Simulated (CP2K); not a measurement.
**NEXAFS of carbon tetrafluoride from linear-response TDDFT**

Aim: the absorption lines of gas-phase carbon tetrafluoride (C K and F K edges), atom by atom, and how they depend on functional, basis and the core-level correction.

Program: CP2K 2026.2. Level of theory: linear-response TDDFT with core-valence separation, all-electron GAPW. Results are calculated unless marked as measured.

## 1. Starting point

Bond lengths: F1–C2 1.344 Å, C2–F3 1.343 Å, C2–F4 1.344 Å, C2–F5 1.343 Å. Angles: F1–C2–F3 109.5°, F1–C2–F4 109.5°, F1–C2–F5 109.5°, F3–C2–F4 109.5°, F3–C2–F5 109.5°, F4–C2–F5 109.5°.

## 2. Geometry

The start structure is a rough guess, built from the bonding pattern.

Input file run.inp:

```
&GLOBAL
  PROJECT mol
  RUN_TYPE GEO_OPT
  PRINT_LEVEL LOW
  PREFERRED_DIAG_LIBRARY SCALAPACK
&END GLOBAL
&MOTION
  &GEO_OPT
    OPTIMIZER BFGS
    MAX_ITER 60
    MAX_FORCE 6.0E-4
    MAX_DR 6.0E-3
    RMS_DR 3.0E-3
  &END GEO_OPT
&END MOTION
&FORCE_EVAL
  &DFT
    BASIS_SET_FILE_NAME BASIS_MOLOPT_UZH
    POTENTIAL_FILE_NAME POTENTIAL_UZH
    CHARGE 0
    &MGRID
      CUTOFF 320
      REL_CUTOFF 40
    &END MGRID
    &SCF
      EPS_SCF 1.0E-6
      MAX_SCF 60
    &END SCF
    &XC
      &XC_FUNCTIONAL PBE
      &END XC_FUNCTIONAL
    &END XC
  &END DFT
  &SUBSYS
    &CELL
      ABC 10 10 10
      PERIODIC XYZ
    &END CELL
    &TOPOLOGY
      &CENTER_COORDINATES
      &END CENTER_COORDINATES
    &END TOPOLOGY
    &COORD
      F    -0.037400   -1.053700   -0.832700
      C    -0.000000   -0.000000   -0.000000
      F    -0.141700    1.134100   -0.706200
      F    -0.998900   -0.099200    0.893000
      F     1.177900    0.018800    0.645900
    &END COORD
    &KIND F
      BASIS_SET TZV2P-MOLOPT-PBE-GTH-q7
      POTENTIAL GTH-PBE-q7
    &END KIND
    &KIND C
      BASIS_SET TZV2P-MOLOPT-PBE-GTH-q4
      POTENTIAL GTH-PBE-q4
    &END KIND
  &END SUBSYS
&END FORCE_EVAL
```

On the command line:

```
$ OMP_NUM_THREADS=2 cp2k.psmp -i run.inp -o run.out
```

Numbers of over 12 decimals in the logs are rounded to 6 here.

What it wrote:

```text
 [... set-up and first SCF ...]
    11 DIIS/Diag.  0.16E-05    0.3     0.00000072      -102.6769922293 -7.87E-11
  *** SCF run converged in    11 steps ***
  Electronic density on regular grids:        -32.0000035184       -0.0000035184
  Core density on regular grids:               31.9999999993       -0.0000000007
  Total charge density on r-space grids:       -0.0000035191
  Total charge density g-space grids:          -0.0000035191
  Overlap energy of the core charge distribution:               1.06579e-08
[...]
Total charge density on r-space grids:        0.0000007768
  Total charge density g-space grids:           0.0000007768
  Overlap energy of the core charge distribution:               9.08394e-09
  Self energy of the core charge distribution:               -270.744834
  Core Hamiltonian energy:                                     76.488808
  Hartree energy:                                             111.925420
  Exchange-correlation energy:                                -20.347374
  Total energy:                                              -102.677979
 ENERGY| Total FORCE_EVAL ( QS ) energy [hartree]           -102.677979
```

Wall time 77 s (2 threads of Arm Neoverse V2, shared host); peak memory 0.59 GiB; 2.2 min of CPU time.

The optimisation converged. Bond lengths (Å): F1–C2 1.348, C2–F3 1.348, C2–F4 1.348, C2–F5 1.350.

## 3. C K edge, PBEh(45%), aug-cc-pVTZ

One atom of each bonding pattern is excited: C2 (bonded to 4 F).

Input file run.inp:

```
&GLOBAL
  PROJECT mol
  RUN_TYPE ENERGY
  PRINT_LEVEL LOW
  PREFERRED_DIAG_LIBRARY SCALAPACK
&END GLOBAL
&FORCE_EVAL
  &DFT
    BASIS_SET_FILE_NAME EMSL_BASIS_SETS
    POTENTIAL_FILE_NAME POTENTIAL
    AUTO_BASIS RI_XAS MEDIUM
    CHARGE 0
    &MGRID
      CUTOFF 300
      REL_CUTOFF 50
      NGRIDS 5
    &END MGRID
    &QS
      METHOD GAPW
    &END QS
    &POISSON
      PERIODIC NONE
      PSOLVER WAVELET
    &END POISSON
    &SCF
      SCF_GUESS ATOMIC
      EPS_SCF 1.0E-07
      MAX_SCF 60
    &END SCF
    &XC
      &XC_FUNCTIONAL
        &HYB_GGA_XC_PBEH
          _BETA 0.45
        &END HYB_GGA_XC_PBEH
      &END XC_FUNCTIONAL
      &HF
        FRACTION 0.45
        &MEMORY
          MAX_MEMORY 3000
        &END MEMORY
      &END HF
    &END XC
    &XAS_TDP
      &DONOR_STATES
        DEFINE_EXCITED BY_INDEX
        ATOM_LIST 2
        STATE_TYPES 1s
        N_SEARCH 5
        LOCALIZE
      &END DONOR_STATES
      TAMM_DANCOFF T
      N_EXCITED 30
      GRID C 150 200
      &KERNEL
        RI_REGION 3
        &XC_FUNCTIONAL
          &HYB_GGA_XC_PBEH
            _BETA 0.45
          &END HYB_GGA_XC_PBEH
        &END XC_FUNCTIONAL
        &EXACT_EXCHANGE
          FRACTION 0.45
        &END EXACT_EXCHANGE
      &END KERNEL
    &END XAS_TDP
    &LOCALIZE
    &END LOCALIZE
  &END DFT
  &SUBSYS
    &CELL
      ABC 11 11 11
      PERIODIC NONE
    &END CELL
    &TOPOLOGY
      &CENTER_COORDINATES
      &END CENTER_COORDINATES
    &END TOPOLOGY
    &COORD
      F    -0.067803   -1.031616   -0.864549
      C     0.000311    0.000441    0.000474
      F    -0.064076    1.170804   -0.664502
      F    -1.038404   -0.070401    0.857273
      F     1.169973   -0.069229    0.671304
    &END COORD
    &KIND F
      BASIS_SET aug-cc-pVTZ
      POTENTIAL ALL
    &END KIND
    &KIND C
      BASIS_SET aug-cc-pVTZ
      POTENTIAL ALL
    &END KIND
  &END SUBSYS
&END FORCE_EVAL
```

What it wrote:

```text
[banner, memory and clock lines left out]
 [... set-up lines ...]
 [... banner ...]
 TOTAL NUMBERS AND MAXIMUM NUMBERS
  Total number of            - Atomic kinds:                                   2
                             - Atoms:                                          5
                             - Shell sets:                                    65
                             - Shells:                                        70
                             - Primitive Cartesian functions:                110
                             - Cartesian basis functions:                    275
                             - Spherical basis functions:                    230
  Maximum angular momentum of the orbital basis functions:                     3
 SCF PARAMETERS         Density guess:                                    ATOMIC
                        max_scf:                                              60
                        max_scf_history:                                       0
                        max_diis:                                              4
                        eps_scf:                                        1.00E-07
                        eps_scf_history:                                0.00E+00
                        eps_diis:                                       1.00E-01
                        eps_eigval:                                     1.00E-05
                        level_shift [a.u.]:                             0.000000
                        Mixing method:                           DIRECT_P_MIXING
                        No outer SCF
 Extrapolation method: initial_guess
 Number of electrons:                                                         42
 Number of occupied orbitals:                                                 21
 Number of molecular orbitals:                                                21
 Number of orbital functions:                                                230
 Number of independent orbital functions:                                    230
 SCF WAVEFUNCTION OPTIMIZATION
  Step     Update method      Time    Convergence         Total energy    Change
     1 P_Mix/Diag. 0.40E+00   17.9     0.33183067      -437.9814049338 -4.38E+02
     2 P_Mix/Diag. 0.40E+00    2.4     0.19533431      -437.6006295227  3.81E-01
     3 P_Mix/Diag. 0.40E+00    2.3     0.12482703      -437.4253417013  1.75E-01
     4 P_Mix/Diag. 0.40E+00    2.3     0.08108438      -437.3426440743  8.27E-02
     5 DIIS/Diag.  0.10E-01    2.3     0.05875528      -437.3014627253  4.12E-02
     6 DIIS/Diag.  0.28E-02    2.2     0.00370757      -437.2523008544  4.92E-02
     7 DIIS/Diag.  0.10E-01    2.2     0.00525223      -437.2520818052  2.19E-04
     8 DIIS/Diag.  0.23E-03    2.3     0.00003701      -437.2523235470 -2.42E-04
     9 DIIS/Diag.  0.14E-03    2.3     0.00004881      -437.2523236596 -1.13E-07
    10 DIIS/Diag.  0.24E-04    2.3     0.00000436      -437.2523236780 -1.83E-08
    11 DIIS/Diag.  0.41E-05    2.2     0.00000080      -437.2523236783 -3.79E-10
    12 DIIS/Diag.  0.16E-05    2.3     0.00000065      -437.2523236784 -9.61E-12
    13 DIIS/Diag.  0.25E-06    2.2     0.00000006      -437.2523236784 -4.21E-12
  *** SCF run converged in    13 steps ***
  Electronic density on regular grids:        -31.5878542168       10.4121457832
  Core density on regular grids:               42.0000000000        0.0000000000
  Hard and soft densities (Lebedev):         -173.9412398237     -163.5290933845
  Total Rho_soft + Rho1_hard - Rho1_soft      -42.0000006560
  Total charge density (r-space):              -0.0000006560
  Total Rho_soft + Rho0_soft (g-space):        -0.0000009310
  Overlap energy of the core charge distribution:               5.05661e-08
  Self energy of the core charge distribution:               -447.366305
  Core Hamiltonian energy:                                    -26.331900
  Hartree energy:                                              64.846637
  Exchange-correlation energy:                                -11.413547
  Hartree-Fock Exchange energy:                               -20.422624
  GAPW| Exc from hard and soft atomic rho1:                   -15.005963
  GAPW| local Eh = 1 center integrals:                         18.441378
  Total energy:                                              -437.252324
  !===========================================================================!
  !                              XAS TDP                                      !
  !    Starting TDDFPT driven X-rays absorption spectroscopy calculations     !
  !===========================================================================!
  # Create and initialize the XAS_TDP environment
 LOCALIZE| The spread relative to a set of orbitals is computed
 LOCALIZE| Orbitals to be localized: Those with index between          1 and        5
 LOCALIZE| Spread defined by the Berry phase operator
 LOCALIZE| Optimal unitary transformation generated by Jacobi algorithm
  XAS_TDP| Reference calculation: Restricted Closed-Shell Kohn-Sham
  XAS_TDP| Tamm-Dancoff Approximation (TDA): On
  XAS_TDP| Transition Dipole Representation: VELOCITY
  XAS_TDP| EPS_PGF_XAS: 1.0E-05 (= EPS_PGF_ORB)
  XAS_TDP| EPS_FILTER: 1.0E-10
  XAS_TDP| Radial Grid(s) Info: Kind,  na,  nr
                                   C, 150, 200
  XAS_TDP| RI Region's Radius:  3.00 Ang
  XAS_TDP| XC Kernel Functional(s) used for the kernel:
 [... set-up lines ...]
  XAS_TDP| Exact Exchange Kernel: Yes
  EXACT_EXCHANGE| Scale: 0.450
  EXACT_EXCHANGE| Potential : Coulomb
  EXACT_EXCHANGE| EPS_SCREENING: 1.0E-08
  XAS_TDP| Overlap matrix occupation:  1.00
  # Localizing core orbitals for better identification
    Spread Functional     sum_in -w_i ln(|z_in|^2)    sum_in w_i(1-|z_in|^2)
                          sum_in w_i(1-|z_in|^2)/n
    Initial Spread (Berry) :                 1.0009217750        0.9960408884
                                             0.1992081777
    Localization by iterative Jacobi rotation
    Localization  for spin   1 converged in      3 iterations
    Spread Functional     sum_in -w_i ln(|z_in|^2)    sum_in w_i(1-|z_in|^2)
                          sum_in w_i(1-|z_in|^2)/n
    Total Spread (Berry) :                   0.2656162120        0.2653627847
                                             0.0530725569
  # Diagonalize localized MOs wrt the KS matrix in the subspace of each excited
    atom for better donor state identification.
  # Assign the relevant subset of the    5  lowest energy MOs to excited atoms
                    Associated    Associated        Distance to   MO spread (Ang^2)
  Spin  MO index    atom index     atom kind    MO center (Ang)   -w_i ln(|z_ij|^2)
     1         5             2             C          3.610E-07           2.751E-02
  # Integrating the xc kernel on the atomic grids ...
      Excited atom, natoms in RI_REGION:
                 2                    5
  # Computing the RI 3-center Coulomb integrals ...
  # Computing the RI 3-center Exchange integrals for batch    1(/   1) of 1 atoms of kind: C
  # Start of calculations for donor state of type 1s for atom   2 of kind C
    The following localized MO(s) have been associated with the donor state(s)
    based on the overlap with the components of a minimal STO basis:
                                             Spin   MO index     overlap(sum)
                                                1          5          1.00058
    The next best overlap for spin 1 is 0.00000 for MO with index    1
    Mulliken population analysis retricted to the associated MO(s) yields:
                                                  Spin  MO index     charge
                                                     1         5      1.001
    Calculations done:
    First singlet XAS excitation energy (eV):                292.523455
  !===========================================================================!
  !     End of TDDFPT driven X-rays absorption spectroscopy calculations      !
  !===========================================================================!
 ENERGY| Total FORCE_EVAL ( QS ) energy [hartree]           -437.252324
```

The job ended after 53 s (2 threads; peak memory 2.8 GiB; 95 s of CPU time).

230 basis functions. The leading line of an atom is its first one with 35 % of the strongest within 2.5 eV of its lowest line over the strength cut. The first lines with a strength over 0.0015, states within 0.01 eV together:

| atom | energy (eV) | states | strength, one atom |
| --- | --- | --- | --- |
| C2 (bonded to 4 F) | 292.52 | 1 | 0.1080 |
|  | 292.67 | 1 | 0.1081 |
|  | 292.73 | 1 | 0.1081 |
|  | 295.28 | 2 | 0.0039 |
|  | 295.30 | 1 | 0.0022 |
|  | 299.84 | 1 | 0.0021 |
|  | 299.86 | 2 | 0.0040 |

On this uncorrected scale the thresholds (GW2X ionisation energy less its shift, from the run below) lie at C2 295.6 eV; lines above them are discretised continuum.

Broadened with Gaussians of full width 0.5 eV, alike atoms added (oscillator strength per eV; rows of zeros left out):

| E (eV) | sum |
| --- | --- |
| 292.00 | 0.012 |
| 292.25 | 0.133 |
| 292.50 | 0.457 |
| 292.75 | 0.505 |
| 293.00 | 0.172 |
| 293.25 | 0.017 |
| 293.50 | 0.001 |
| 295.00 | 0.005 |
| 295.25 | 0.011 |
| 295.50 | 0.007 |
| 295.75 | 0.001 |
| 297.50 | 0.001 |
| 297.75 | 0.003 |
| 298.00 | 0.003 |
| 298.25 | 0.001 |
| 299.50 | 0.003 |
| 299.75 | 0.010 |
| 300.00 | 0.009 |
| 300.25 | 0.002 |
| 301.50 | 0.005 |
| 301.75 | 0.023 |
| 302.00 | 0.028 |
| 302.25 | 0.009 |
| 302.50 | 0.001 |
| 303.00 | 0.003 |
| 303.25 | 0.012 |
| 303.50 | 0.011 |
| 303.75 | 0.002 |

## 4. GW2X correction, C K edge

Changed: GW2X switched on. The orbitals of the earlier run with this functional and basis are copied in, so most of the SCF is skipped.

Changes to run.inp since step 3:

```diff
@@ -25,3 +25,3 @@
     &SCF
-      SCF_GUESS ATOMIC
+      SCF_GUESS RESTART
       EPS_SCF 1.0E-07
@@ -64,2 +64,4 @@
       &END KERNEL
+      &GW2X
+      &END GW2X
     &END XAS_TDP
```

What it wrote:

```text
 [... SCF ...]
 Total energy:                                              -437.252324
 [...]
  # Start of calculations for donor state of type 1s for atom   2 of kind C
    The following localized MO(s) have been associated with the donor state(s)
    based on the overlap with the components of a minimal STO basis:
                                             Spin   MO index     overlap(sum)
                                                1          5          1.00058
    The next best overlap for spin 1 is 0.00000 for MO with index    1
    Mulliken population analysis retricted to the associated MO(s) yields:
                                                  Spin  MO index     charge
                                                     1         5      1.001
    - GW2X correction for donor MO with spin  1 and MO index    5:
                             iteration                convergence (eV)
                                     1                        8.997951
                                     2                        0.150811
                                     3                        0.860010
                                     4                        2.078693
                                     5                        0.073931
                                     6                        0.007008
      Final GW2X shift for this donor MO (eV):   6.862114
    Calculations done:
    First singlet XAS excitation energy (eV):                299.385573
    Ionization potentials for XPS (GW2X):                    302.509685
  !===========================================================================!
  !     End of TDDFPT driven X-rays absorption spectroscopy calculations      !
  !===========================================================================!
 ENERGY| Total FORCE_EVAL ( QS ) energy [hartree]           -435.793798
```

Elapsed: 28 s, on 2 threads; peak memory 3.1 GiB; 49 s of CPU time.

The closing ENERGY line (-435.794 Ha) differs from the SCF total energy (-437.252 Ha); it is printed after the GW2X step and isn't used here.

Against PBEh(45%) in aug-cc-pVTZ, the leading line moves by +6.87 eV, to 299.39 eV.

| atom | GW2X shift (eV) | core ionisation energy (eV) | leading line (eV) | term value (eV) |
| --- | --- | --- | --- | --- |
| C2 | 6.86 | 302.51 | 299.39 | 3.12 |

## 5. F K edge, PBEh(45%), aug-cc-pVTZ

One atom of each bonding pattern is excited: F1 (bonded to C), counted 4 times.

Changes to run.inp since step 4:

```diff
@@ -45,3 +45,3 @@
         DEFINE_EXCITED BY_INDEX
-        ATOM_LIST 2
+        ATOM_LIST 1
         STATE_TYPES 1s
@@ -52,3 +52,3 @@
       N_EXCITED 30
-      GRID C 150 200
+      GRID F 150 200
       &KERNEL
@@ -64,4 +64,2 @@
       &END KERNEL
-      &GW2X
-      &END GW2X
     &END XAS_TDP
```

What it wrote:

```text
 [... SCF ...]
 Total energy:                                              -437.252324
 [...]
  # Start of calculations for donor state of type 1s for atom   1 of kind F
    The following localized MO(s) have been associated with the donor state(s)
    based on the overlap with the components of a minimal STO basis:
                                             Spin   MO index     overlap(sum)
                                                1          4          0.99896
    The next best overlap for spin 1 is 0.00000 for MO with index    1
    Mulliken population analysis retricted to the associated MO(s) yields:
                                                  Spin  MO index     charge
                                                     1         4      0.999
    Calculations done:
    First singlet XAS excitation energy (eV):                684.520601
  !===========================================================================!
  !     End of TDDFPT driven X-rays absorption spectroscopy calculations      !
  !===========================================================================!
 ENERGY| Total FORCE_EVAL ( QS ) energy [hartree]           -437.252324
```

Run time: 25 s. Hardware: 2 threads; peak memory 2.8 GiB; 44 s of CPU time.

230 basis functions. The leading line of an atom is its first one with 35 % of the strongest within 2.5 eV of its lowest line over the strength cut. The first lines with a strength over 0.0015, states within 0.01 eV together:

| atom | energy (eV) | states | strength, one atom |
| --- | --- | --- | --- |
| F1 (bonded to C), 4 alike | 684.52 | 1 | 0.0364 |
|  | 685.97 | 1 | 0.0148 |
|  | 686.71 | 1 | 0.0070 |
|  | 686.73 | 1 | 0.0066 |
|  | 688.20 | 1 | 0.0046 |
|  | 688.31 | 1 | 0.0046 |
|  | 689.06 | 1 | 0.0024 |

On this uncorrected scale the thresholds (GW2X ionisation energy less its shift, from the run below) lie at F1 687.4 eV; lines above them are discretised continuum.

Broadened with Gaussians of full width 0.5 eV, alike atoms added (oscillator strength per eV; rows of zeros left out):

| E (eV) | sum |
| --- | --- |
| 684.00 | 0.014 |
| 684.25 | 0.122 |
| 684.50 | 0.270 |
| 684.75 | 0.153 |
| 685.00 | 0.022 |
| 685.25 | 0.001 |
| 685.50 | 0.010 |
| 685.75 | 0.065 |
| 686.00 | 0.110 |
| 686.25 | 0.056 |
| 686.50 | 0.065 |
| 686.75 | 0.100 |
| 687.00 | 0.043 |
| 687.25 | 0.005 |
| 687.75 | 0.005 |
| 688.00 | 0.034 |
| 688.25 | 0.067 |
| 688.50 | 0.038 |
| 688.75 | 0.025 |
| 689.00 | 0.072 |
| 689.25 | 0.068 |
| 689.50 | 0.024 |
| 689.75 | 0.025 |
| 690.00 | 0.020 |
| 690.25 | 0.005 |
| 690.50 | 0.005 |
| 690.75 | 0.005 |
| 691.00 | 0.002 |
| 691.25 | 0.008 |
| 691.50 | 0.025 |
| 691.75 | 0.025 |
| 692.00 | 0.008 |
| 692.25 | 0.001 |
| 693.00 | 0.001 |
| 693.25 | 0.006 |
| 693.50 | 0.011 |
| 693.75 | 0.005 |
| 694.00 | 0.001 |
| 694.25 | 0.001 |
| 694.50 | 0.002 |
| 694.75 | 0.007 |
| 695.00 | 0.008 |
| 695.25 | 0.002 |
| 696.25 | 0.007 |
| 696.50 | 0.051 |
| 696.75 | 0.093 |
| 697.00 | 0.045 |
| 697.25 | 0.006 |

(Part 1 of 3 ends here.)

[Banner, clock and machine lines of the logs are left out without a mark of their own.]

[Logs are printed without paths, hosts, clocks, repeated set-up lines and the standing remarks that a program may print on its own settings, such as how far it seeks lower states.]

[Hosts, paths, dates, database ids (printed as entryN), source tags and the programs' standing remarks are cut or masked in the printed files.]
